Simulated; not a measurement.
# 1T-SnSSe monolayer in a perpendicular field, part 2 of 2

Wanted: the out-of-plane response of the 1T-SnSSe monolayer. A positive field points along +c.

Plane-wave DFT, PBE-D3(BJ), built-in PAW.

So far. Step 2 (Relaxation): The lattice constant a goes from 3.785 to 3.746 Å.

## 3. Atoms held, field 0

A sawtooth potential applies the field, turning back in the middle of the vacuum. With the dipole correction the typed value is the field outside the slab. The induced dipole is small, so the SCF threshold is tight.

The cell differs from the one that the last finished run ended in (c 35.048 → 21.083 Å).

Input file input.yaml:

```yaml
crystal:
  lattice:
    - [3.7459998867, 0.0, 0.0]
    - [-1.8729999433, 3.2441310644, 0.0]
    - [0.0, 0.0, 21.0833524381]
  atoms:
    - { symbol: Se, position: [0.6666666667, 0.3333333333, 0.4268770835] }
    - { symbol: Sn, position: [0.0, 0.0, 0.5037342986] }
    - { symbol: S, position: [0.3333333333, 0.6666666667, 0.5731229165] }
kpoints:
  mp_grid: { grid: [12, 12, 1] }
  band_path:
    path: [[0, 0, 0], [0.5, 0, 0], [0.33333333, 0.33333333, 0], [0, 0, 0]]
    npoints: 16
hamiltonian:
  xc: pbe
  dispersion: d3bj
scf:
  occupations: { method: fermi_dirac, width: 0.02585 }
  convergence: { dr2_threshold: 1.0e-10 }
efield:
  axis: 3
  dipole_correction: true
  ramp_position: 0.97
  ramp_width: 0.06
  amplitude: 0
output:
  dos: { projected: true, e_range: [-6, 5] }
  write_potential: true
  write_density: true
  volumetric_format: npy
  elf: true
```

Command:

```sh
dft run input.yaml --threads 2 --pin off --max-ram 3072MiB --backend cpu --events-out ev --progress --plain --runs-dir out
```

Numbers of over 12 decimals in the logs are rounded to 6 here.

Output:

```text
[...]
Crystal: 3 atoms, lattice volume = 256.216 Å³
Basis set: ecut = 420 eV, 5015 PW (Γ)
Bands: 22, of which v1, the nominal top of the filled ones, is band 18 counted from 1 (17 counted from 0)
Symmetry: 6 space group operations
[...]
k-points: 19 of 144 (time reversal used)
[...]
SCF iter   1: F=—  HF=-12397.114391 eV  |F-HF|=—  |Δ(HF+E_count)|=         —  Δρ=1.47e-3  dr2=4.12e-2  ethr=1.77e-3  p=-0.038 e·Å  D=-2.70e-2 V/Å  ΔV_dip=0.57 eV  dr2_dipole=8.91e-3  V_vac-E_F(+/−)=5.83/5.26 eV  ⟨swp⟩=9.2  Hψ=2418  notcnv=0
efield: sawtooth ramp at fractional position 0.9700 (set: `efield.ramp_position`, or a place that a band, a saddle search or an elastic batch's reference lends), width 0.0600; the density the first Hamiltonian is built on has a dipole p = -0.038 e·Å; the dipole correction subtracts the counter field D = -2.70e-2 V/Å, which shifts the + side's vacuum level by +0.57 eV against the − side's; the planar-averaged density in the ramp window peaks in size at 7.5e-6 e/Å³
[...]
SCF iter   2: F=—  HF=-12397.132182 eV  |F-HF|=—  |Δ(HF+E_count)|=   1.78e-2  Δρ=2.81e-3  dr2=1.68e-1  ethr=1.15e-4  p=0.014 e·Å  D=9.71e-3 V/Å  ΔV_dip=-0.20 eV  dr2_dipole=4.28e-2  V_vac-E_F(+/−)=5.47/5.67 eV  ⟨swp⟩=4.5  Hψ=945  notcnv=0
[...]
SCF iter  10: F=-12397.110914 eV  HF=-12397.110914 eV  |F-HF|=1.09e-11  |Δ(HF+E_count)|=  1.00e-10  Δρ=4.66e-8  dr2=4.76e-12  ethr=1.00e-12  p=-0.023 e·Å  D=-1.59e-2 V/Å  ΔV_dip=0.34 eV  dr2_dipole=1.41e-13  V_vac-E_F(+/−)=5.84/5.51 eV  ⟨swp⟩=3.9  Hψ=1159  notcnv=0
SCF 1 converged in 10 iterations: F = -12397.110914 eV  dr2 = 4.76e-12
[...]
NSCF: frozen V_eff on 49 k-points
efield: sawtooth ramp at fractional position 0.9700 (kept from the solve that this one continues, or follows in the run), width 0.0600; the density the first Hamiltonian is built on has a dipole p = -0.023 e·Å; the dipole correction subtracts the counter field D = -1.59e-2 V/Å, which shifts the + side's vacuum level by +0.34 eV against the − side's; the planar-averaged density in the ramp window peaks in size at 6.6e-6 e/Å³
WARN: The output density's exchange-correlation potential varies sharply where the density is thin. Do not read a vacuum level from v_tot or v_xc, or from such a field of the output density. On a cell that repeats whose density bears no net charge and no dipole along the vacuum's axis use v_es (v_loc + v_h of the components); under efield.dipole_correction with no amplitude use v_es + v_field, which holds any externa [...]
SCF converged after 10 iterations
Free energy (F): -12397.110914 eV
[...]
Internal energy: -12397.110914 eV  (E = F + TS)
E sigma→0 (E₀):  -12397.110914 eV
Fermi energy:    -1.826827 eV
Dipole field:    D = -0.015923 V/Å  (p = -0.022546 e·Å, saw-weighted, corrected)
Work function:   Φ+ = 5.8427 eV   Φ− = 5.5070 eV
Levels:          The Fermi level and band energies are counted from a zero that moves with the ramp; work functions are not
[...]
--- Band table (eV; the first three rows and the last of 19) ---
  k-point 0: bands = [... 14 lower, -3.2348, -3.2348, -2.3011, -2.3011, -0.5698, 1.0198, 2.5290, 2.5290]
  k-point 1: bands = [... 14 lower, -3.4905, -3.3866, -2.7538, -2.3144, -0.2333, 1.4487, 2.3639, 2.6947]
  k-point 2: bands = [... 14 lower, -3.7375, -3.6059, -3.3622, -2.3820, 0.0326, 1.7596, 2.7974, 3.0832]
  k-point 18: bands = [... 14 lower, -5.9772, -5.7021, -3.3460, -3.1965, -0.3168, 3.0927, 3.1997, 4.4528]
```

The job ended after 18 s (2 threads of Arm Neoverse V1, shared host; peak memory 0.51 GiB).

In the SCF lines HF is the Harris–Foulkes energy and dr2 the Hartree energy of the density residual, in eV; the loop may stop once dr2 is under the threshold and the program's other checks hold. Hψ counts applications of the Hamiltonian.

This step gave:

```
dipole along the normal            : -0.02255 e·Å
gap along the path                 : 0.9316 eV
smallest direct gap along the path : 1.382 eV
step between the vacuum levels     : 0.3357 eV
ionisation energy, upper face      : 6.317 eV
electron affinity, upper face      : 5.385 eV
ionisation energy, lower face      : 5.981 eV
gap, the smaller of path and mesh  : 0.9316 eV
```

Running mean over a fixed 2.8 Å (it still follows the layers) of the planar mean; the ramp of the sawtooth is left out. Electron's electrostatic potential energy less the Fermi level against z:

| z (Å) | electron's electrostatic potential energy less the Fermi level (eV) |
| --- | --- |
| 3.0 | 5.51 |
| 3.5 | 5.51 |
| 4.0 | 5.51 |
| 4.5 | 5.51 |
| 5.0 | 5.50 |
| 5.5 | 5.50 |
| 6.0 | 5.46 |
| 6.5 | 5.31 |
| 7.0 | 4.66 |
| 7.5 | 3.37 |
| 8.0 | 1.85 |
| 8.5 | 0.139 |
| 9.0 | -1.43 |
| 9.5 | -2.46 |
| 10.0 | -3.18 |
| 10.5 | -3.73 |
| 11.0 | -3.93 |
| 11.5 | -3.23 |
| 12.0 | -2.02 |
| 12.5 | -0.575 |
| 13.0 | 1.35 |
| 13.5 | 3.34 |
| 14.0 | 4.98 |
| 14.5 | 5.66 |
| 15.0 | 5.80 |
| 15.5 | 5.83 |
| 16.0 | 5.84 |
| 16.5 | 5.84 |
| 17.0 | 5.84 |
| 17.5 | 5.84 |
| 18.0 | 5.84 |

The density of states has structure finer than the step of the table below, so its rows give means over 0.25 eV, whole bins alone (the curve runs from -6 to 2.44 eV). Peaks (eV: height): -2.860: 6.65, -1.400: 7.46, -1.310: 16.8, -1.260: 6.56, -1.070: 4.67, 1.500: 6.89, 1.860: 7.22.

Table of density of states by energy, zero at the Fermi level of the run, which the smearing sets inside the gap; means over each step:

| energy (eV) | density of states (states/eV a cell) |
| --- | --- |
| -5.25 | 0 |
| -5.00 | 0.654 |
| -4.75 | 1.62 |
| -4.50 | 2.05 |
| -4.25 | 0.916 |
| -4.00 | 1.40 |
| -3.75 | 1.49 |
| -3.50 | 1.81 |
| -3.25 | 2.03 |
| -3.00 | 3.38 |
| -2.75 | 2.84 |
| -2.50 | 1.59 |
| -2.25 | 1.21 |
| -2.00 | 1.19 |
| -1.75 | 2.54 |
| -1.50 | 4.65 |
| -1.25 | 5.25 |
| -1.00 | 3.90 |
| -0.75 | 1.69 |
| -0.50 | 0.742 |
| -0.25 | 0 |
| 0.00 | 0 |
| 0.25 | 0 |
| 0.50 | 0.261 |
| 0.75 | 0.770 |
| 1.00 | 0.928 |
| 1.25 | 1.30 |
| 1.50 | 2.64 |
| 1.75 | 2.12 |
| 2.00 | 0.168 |
| 2.25 | 0 |

Projected DOS per atom over height of the atomic layer and energy from the Fermi level. Layers: Se Sn S from below.

Values in states/eV, 22 rows by 3 columns, each cell a mean:
```
0.00 0.00 0.00
0.31 0.43 0.34
0.69 0.82 0.69
0.31 0.38 0.30
0.21 0.26 0.21
0.01 0.02 0.01
0.00 0.00 0.00
0.38 0.02 0.07
1.50 0.08 0.69
2.39 0.08 1.95
1.92 0.14 1.88
0.38 0.18 0.68
0.39 0.25 0.71
0.88 0.53 1.24
0.84 0.62 1.15
0.53 0.48 0.75
0.41 0.39 0.56
0.38 0.36 0.44
0.63 0.66 0.68
0.16 0.18 0.16
0.00 0.00 0.00
0.07 0.06 0.07
```
Columns: height of the atomic layer (Å) from 9 to 12.1 (not evenly spaced); rows upwards: energy from the Fermi level (eV) from -5.96 to 2.41.

Electronic bands along the path, in eV, zero at the Fermi level of the run, which the smearing sets inside the gap:

| point | band 15 | band 16 | band 17 | band 18 | band 19 | band 20 | band 21 | band 22 |
| --- | --- | --- | --- | --- | --- | --- | --- | --- |
| Γ | -1.41 | -1.41 | -0.47 | -0.47 | 1.26 | 2.85 | 4.36 | 4.36 |
| halfway | -2.46 | -2.30 | -1.43 | -0.67 | 1.51 | 3.79 | 5.15 | 5.28 |
| M | -2.93 | -2.86 | -1.31 | -0.92 | 0.46 | 3.74 | 5.11 | 5.32 |
| halfway | -3.75 | -3.11 | -1.48 | -1.27 | 1.21 | 4.74 | 5.01 | 5.44 |
| K | -4.15 | -3.88 | -1.52 | -1.37 | 1.51 | 4.92 | 5.03 | 6.28 |
| halfway | -3.42 | -2.08 | -1.53 | -1.06 | 1.82 | 4.45 | 4.72 | 5.33 |
| Γ | -1.41 | -1.41 | -0.47 | -0.47 | 1.26 | 2.85 | 4.36 | 4.36 |

The electronic bands as a text plot (rows in eV, shown from -7.7 to 4.4 only):

```
    4.1 |++++++      +         +++                     ++++++++++
    3.6 |    ++++++++ +++++++++                           +++
    3.1 | +++                                                +++
    2.6 |+                                                      +
    2.1 |      +                                      ++++++
    1.6 |  ++++ ++++                 +++++++++++++++++      +++
    1.1 |++         ++++         ++++                          ++
    0.6 |               +++++++++
    0.1 |
   -0.4 |**********                                         *****
   -0.9 |  **      **************              ****************
   -1.4 |**************************************     *************
   -1.9 |********                            ************ *******
   -2.4 |    **  *****                           ***     ***
   -2.9 |      **    ***************           **      ***
   -3.4 |        **             *** ***     ***    ****
   -3.9 |          **              ********* *********
   -4.4 |            ***             **************
   -4.9 |               *************
   -5.4 |
   -5.9 |********                                        ********
   -6.4 |        ****                               *****
   -6.9 |            ****                       ****
   -7.4 |                ***********************
         Γ                   M           K                      Γ
```

Valence density in the ca plane at fractional y = 0.000, with atoms of Sn within 0.2 Å of it. It is the smooth field of the valence electrons, not physical close to the nuclei.

Ten steps, logarithmic in the rise over the least value, from '0' (0 e/Å³) to '9' (14 e/Å³), each cell a mean:
```
00000000000000001248985210000000000000000000
00000000000000011235653210000000000000000000
00000000000000111222322211000000000000000000
00000000000001122221112221100000000000000000
00000000000001222211111222100000000000000000
00000000000001122211112222100000000000000000
00000000000000112222222221100000000000000000
00000000000000011224442211000000000000000000
00000000000000001246874210000000000000000000
00000000000000001258996210000000000000000000
```
Columns run along c (16.0 Å, from fractional 0.16 to 0.92 of the cell), rows up along a (3.7 Å). Atoms in or near the plane, at fractional coordinates: Sn at (0.50, 0.00).

ELF in the ca plane at fractional y = 0.000, with atoms of Sn within 0.2 Å of it. It is the smooth field of the valence electrons, not physical close to the nuclei.

Ten even steps from '0' (0.00) to '9' (0.74), each cell a mean:
```
00000000000000012330002320000000000000000000
00000000000001123433223332100000000000000000
00000000000124667643334666431000000000000000
00000000001257999863236899864100000000000000
00000000001369999863136899985200000000000000
00000000001368999863236899974200000000000000
00000000000146788753335787642100000000000000
00000000000012345533333443210000000000000000
00000000000000012331013321000000000000000000
00000000000000002330002320000000000000000000
```
Columns run along c (16.0 Å, from fractional 0.16 to 0.92 of the cell), rows up along a (3.7 Å). Atoms in or near the plane, at fractional coordinates: Sn at (0.50, 0.00).

Electrostatic potential energy in the ca plane at fractional y = 0.000, with atoms of Sn within 0.2 Å of it. With pseudopotentials it is smooth inside the atoms' cores, unlike the true potential.

Ten even steps from '0' (-15 eV) to '9' (4 eV), each cell a mean:
```
99999999999999999998730799116899999999999999
99999999999999999998751021047899999999999999
99999999999999999988775211467899999999999999
99999999999999999876667666777789999999999999
99999999999999999875567777766689999999999999
99999999999999999876567777776789999999999999
99999999999999999987776544577889999999999999
99999999999999999998763000157899999999999999
99999999999999999998740375026899999999999999
99999999999999999998730899316899999999999999
```
Columns run along c (16.0 Å, from fractional 0.09 to 0.84 of the cell; values clipped at the 3rd and 97th percentile), rows up along a (3.7 Å). Atoms in or near the plane, at fractional coordinates: Sn at (0.50, 0.00).

The gap is 0.93 eV, with the valence edge 6.32 eV and the conduction edge 5.39 eV under the upper vacuum level.

## 4. Single point, field 0.1 V/Å

input.yaml, as its differences from that of step 3:

```diff
@@ -25,5 +25,4 @@
   ramp_width: 0.06
-  amplitude: 0
+  amplitude: 0.1
 output:
-  dos: { projected: true, e_range: [-6, 5] }
   write_potential: true
@@ -31,2 +30 @@
   volumetric_format: npy
-  elf: true
```

Output:

```text
[...]
Crystal: 3 atoms, lattice volume = 256.216 Å³
Basis set: ecut = 420 eV, 5015 PW (Γ)
Bands: 22, of which v1, the nominal top of the filled ones, is band 18 counted from 1 (17 counted from 0)
Symmetry: 6 space group operations
[...]
k-points: 19 of 144 (time reversal used)
[...]
--- Band table (eV; the first three rows and the last of 19) ---
  k-point 0: bands = [... 14 lower, -3.2329, -3.2329, -2.3143, -2.3143, -0.5769, 1.0107, 2.5237, 2.5237]
  k-point 1: bands = [... 14 lower, -3.4957, -3.3859, -2.7656, -2.3264, -0.2399, 1.4396, 2.3500, 2.6894]
  k-point 2: bands = [... 14 lower, -3.7384, -3.6141, -3.3687, -2.3923, 0.0266, 1.7485, 2.7741, 3.0778]
  k-point 18: bands = [... 14 lower, -5.9836, -5.7078, -3.3466, -3.2087, -0.3234, 3.0811, 3.1945, 4.4419]
[key lines of the parts left out:]
SCF converged after 11 iterations
Free energy (F): -12397.110354 eV
Fermi energy:    -1.836035 eV
Dipole field:    D = 0.008023 V/Å  (p = 0.011360 e·Å, saw-weighted, corrected)
```

Wall time 18 s (2 threads); peak memory 0.47 GiB.

The dipole is 0.0114 e·Å, 0.0339 e·Å from its value without field, and the gap 0.939 eV.

## 5. Atoms held, field -0.1 V/Å

input.yaml, as its differences from that of step 4:

```diff
@@ -25,3 +25,3 @@
   ramp_width: 0.06
-  amplitude: 0.1
+  amplitude: -0.1
 output:
```

Output:

```text
[...]
Crystal: 3 atoms, lattice volume = 256.216 Å³
Basis set: ecut = 420 eV, 5015 PW (Γ)
Bands: 22, of which v1, the nominal top of the filled ones, is band 18 counted from 1 (17 counted from 0)
Symmetry: 6 space group operations
[...]
k-points: 19 of 144 (time reversal used)
[...]
--- Band table (eV; the first three rows and the last of 19) ---
  k-point 0: bands = [... 14 lower, -3.2377, -3.2377, -2.2888, -2.2888, -0.5641, 1.0279, 2.5334, 2.5334]
  k-point 1: bands = [... 14 lower, -3.4861, -3.3883, -2.7427, -2.3033, -0.2280, 1.4567, 2.3716, 2.6991]
  k-point 2: bands = [... 14 lower, -3.7375, -3.5989, -3.3562, -2.3725, 0.0376, 1.7678, 2.8093, 3.0878]
  k-point 18: bands = [... 14 lower, -5.9718, -5.6971, -3.3463, -3.1851, -0.3112, 3.1029, 3.2034, 4.4624]
[key lines of the parts left out:]
SCF converged after 11 iterations
Free energy (F): -12397.114863 eV
Fermi energy:    -1.818485 eV
Dipole field:    D = -0.039860 V/Å  (p = -0.056439 e·Å, saw-weighted, corrected)
```

Elapsed: 18 s, on 2 threads; peak memory 0.47 GiB; 35 s of CPU time.

The dipole is -0.0564 e·Å, -0.0339 e·Å from its value without field, and the gap 0.924 eV.

## 6. Response, atoms held

This step: plane-wave DFT, PBE-D3(BJ), built-in PAW; response to a field along the normal, atoms held.

The dipoles give the slope, and the difference of two potentials shows where the field is screened.

Numbers from this step:

```yaml
equivalent_conductor_thickness_p_eps_0ae: 5.048 Å
distance_between_the_outer_atoms: 3.083 Å
```

Table of dipole of the cell by applied field:

| applied field (V/Å) | dipole of the cell (e·Å) |
| --- | --- |
| -0.1000 | -0.0564 |
| 0.0000 | -0.0225 |
| 0.1000 | 0.0114 |

Local field over the applied field, running mean. From the potentials at -0.1 and 0.1 V/Å; running mean over 2.5 Å. Table of local field over applied field by z:

z (Å), local field over applied field and a bar:
```
     4.10      1.000 ##############################
     4.39      0.999 ##############################
     4.83      0.997 ##############################
     5.12      0.995 ##############################
     5.56      0.986 ##############################
     5.86      0.975 #############################
     6.15      0.955 #############################
     6.59      0.897 ###########################
     6.88      0.834 #########################
     7.17      0.752 ######################
     7.61      0.604 #################
     7.91      0.499 ##############
     8.35      0.340 #########
     8.64      0.243 ######
     8.93      0.165 ####
     9.37      0.092 #
     9.66      0.071 #
     9.96      0.060 
    10.40      0.052 
    10.69      0.055 
    11.13      0.075 #
    11.42      0.096 #
    11.71      0.128 ##
    12.15      0.212 #####
    12.45      0.294 ########
    12.74      0.391 ###########
    13.18      0.550 ################
    13.47      0.652 ###################
    13.91      0.792 #######################
    14.20      0.866 ##########################
    14.49      0.920 ###########################
    14.93      0.967 #############################
    15.23      0.982 #############################
    15.52      0.991 ##############################
    15.96      0.997 ##############################
    16.25      0.998 ##############################
    16.69      0.999 ##############################
    16.98      1.000 ##############################
```

Electrons, planar mean, per unit field. The induced electron density by z:

z (Å), induced electron density (e/Å³ per V/Å) and a bar from the least value:
```
     4.10    0.00000 ###############
     4.39    0.00000 ###############
     4.83    0.00001 ###############
     5.12    0.00002 ###############
     5.56    0.00006 ###############
     5.86    0.00011 ###############
     6.15    0.00022 ################
     6.59    0.00053 #################
     6.88    0.00092 ###################
     7.17    0.00154 #####################
     7.61    0.00285 ###########################
     7.91    0.00352 ##############################
     8.35    0.00265 ##########################
     8.64    0.00150 #####################
     8.93    0.00101 ###################
     9.37    0.00068 ##################
     9.66   -0.00015 ##############
     9.96   -0.00112 ##########
    10.40   -0.00051 ############
    10.69    0.00015 ###############
    11.13    0.00094 ###################
    11.42    0.00043 ################
    11.71   -0.00066 ############
    12.15   -0.00115 ##########
    12.45   -0.00184 #######
    12.74   -0.00307 #
    13.18   -0.00334 
    13.47   -0.00249 ####
    13.91   -0.00123 #########
    14.20   -0.00071 ############
    14.49   -0.00039 #############
    14.93   -0.00015 ##############
    15.23   -0.00008 ##############
    15.52   -0.00004 ##############
    15.96   -0.00001 ###############
    16.25   -0.00001 ###############
    16.69    0.00000 ###############
    16.98    0.00000 ###############
```

The smaller of the gaps on the path and on the k-mesh, counted as 0 under 0.03 eV. Gap against applied field:

| applied field (V/Å) | gap (eV) |
| --- | --- |
| -0.1000 | 0.924 |
| 0.0000 | 0.932 |
| 0.1000 | 0.939 |

By hand: between -0.1 and 0.1 V/Å the dipole changes by 0.06780 e·Å, a slope of 0.3390 e·Å²/V. A perfect conductor of thickness t has p = ε₀AEt, so t = 180.95 × 0.3390 / 12.153 = 5.05 Å (e/ε₀ = 180.95 V·Å, A in Å²).

The induced dipole is that of a conductor 5.05 Å thick.

## 7. Outcome

```yaml
gap_without_field: 0.932 eV
ionisation_energy_upper_face: 6.32 eV
electron_affinity_upper_face: 5.39 eV
step_between_the_vacuum_levels: 0.336 eV
equivalent_conductor_thickness_atoms_held: 5.05 Å
```

The induced dipole equals that of a perfect conductor 5.05 Å thick, while the outer atoms lie 3.08 Å apart; an out-of-plane ε follows only once a thickness t is chosen, by 1 − 1/ε = 5.05 Å / t. The two faces differ: the vacuum level above lies 0.34 eV higher than the one below. The gap stays within 0.01 eV of 0.93 eV over the fields run, up to 0.1 V/Å in size. Semilocal functionals give gaps that are too small, and excitons are not included. Spin-orbit coupling is left out, which matters for the bands of elements this heavy.

[Logs are printed without paths, hosts, clocks, repeated set-up lines and the standing remarks that a program may print on its own settings, such as how far it seeks lower states.]

[Hosts, paths, dates, database ids (printed as entryN), source tags and the programs' standing remarks are cut or masked in the printed files.]

[Maps of the electrostatic potential energy from the program leave out the sawtooth potential of an applied field or a dipole correction, so their vacuum need not be flat; planar profiles and work functions include it.]

[The density of states shown here was stored with 400 of the rows of the run's finer table, so its peaks can read low, often by over a quarter, or be missed, and its means over a window can be off by a tenth or more.]
